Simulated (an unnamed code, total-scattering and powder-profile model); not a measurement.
**A powder scan of CaTi2Zn2**

Simulated profile: kinematic lines, pseudo-Voigt shape with a Gaussian part from the instrument and a Lorentzian part 0.9λ/(D cos θ) + 4ε tan θ from the sample; no absorption or asymmetry.

Set-up: Cu Kα1+Kα2 X-rays, λ = 1.5406 Å (Kα1); 5° to 75° in steps of 0.013°; instrument width H² = U tan²θ + V tan θ + W with U = 0.00701, V = -0.0056, W = 0.0118 deg²; strongest peak 30000 counts, Poisson noise, background 2 % of it at low angle. The phase is pure CaTi2Zn2. A made-up structure: cell and coordinates come from a PBEsol relaxation of a made-up starting structure. Peaks picked from the smoothed scan:

| 2θ (°) | height | FWHM (°) |
| --- | --- | --- |
| 18.101 | 75.8 | 0.119 |
| 21.302 | 4.1 | 0.120 |
| 32.996 | 100.0 | 0.149 |
| 33.607 | 58.3 | 0.150 |
| 36.650 | 6.8 | 0.159 |
| 39.069 | 85.7 | 0.162 |
| 43.365 | 23.9 | 0.174 |
| 44.922 | 0.8 | 0.198 |
| 46.328 | 43.8 | 0.129 |
| 50.565 | 3.4 | 0.120 |
| 52.459 | 25.7 | 0.112 |
| 52.595 | 13.0 | 0.052 |
| 54.636 | 8.0 | 0.105 |
| 54.782 | 3.8 | 0.053 |
| 56.438 | 25.0 | 0.109 |
| 56.588 | 12.4 | 0.061 |
| 59.774 | 8.1 | 0.108 |
| 59.934 | 3.9 | 0.073 |
| 63.674 | 25.7 | 0.105 |
| 63.851 | 12.5 | 0.079 |
| 65.694 | 2.7 | 0.106 |
| 65.881 | 1.3 | 0.078 |
| 66.942 | 19.5 | 0.106 |
| 67.131 | 9.6 | 0.083 |
| 67.308 | 5.1 | 0.078 |
| 67.498 | 2.7 | 0.076 |
| 69.193 | 3.4 | 0.109 |
| 69.398 | 1.8 | 0.089 |
| 70.191 | 0.8 | 0.113 |
| 70.615 | 0.7 | 0.098 |

Picked widths are read at half the prominence, so those of peaks with close neighbours or at the end of the range are artefacts. Some picked peaks are Kα2 partners.

Q: What cell do the peaks give, and how far can it be trusted?

On tetragonal axes (1/d² = (h² + k²)/a² + l²/c²) the peaks free of neighbours at other d are 18.101° = 002, 21.302° = 101, 32.996° = 112, 33.607° = 103, 36.650° = 004, 39.069° = 200, 43.365° = 202, 46.328° = 114, 50.565° = 105, 52.459° = 213, 54.636° = 204, 56.438° = 220, 59.774° = 222, 63.674° = 116, 65.694° = 215, 69.193° = 224. Least squares on the picked positions gives a = 4.6077 Å, c = 9.8003 Å, r.m.s. 0.0053° in 2θ. The other picked peaks are weak, overlap or lie at the end of the range, and are left out of the fit. Where Kα1 and Kα2 aren't resolved the maximum lies above the Kα1 position, which biases the cell low.

The simulation used a = 4.6078 Å, c = 9.8011 Å in I4/mmm, with an ideal sample; 22 lines above 0.2 % of the strongest lie in the range and 30 maxima were picked. The fitted edges miss the true ones by up to 0.0008 Å.

All indices obey h+k+l=2n, so the lattice is body-centred (I). The space group sets no further condition on zones or rows. Absences alone leave I4, I-4, I4/m, I422, I4mm, I-4m2, I-42m and I4/mmm; intensities must choose among them.

Cost of the run (unnamed code, cell relaxation, PBEsol, CaTi2Zn2, 5 atoms, k-mesh 9×9×9, cutoff 420 eV): 25 s of wall time on 4 threads of AMD EPYC 9R14 (Zen 4), shared host.

[A formula made up here can match a known compound.]
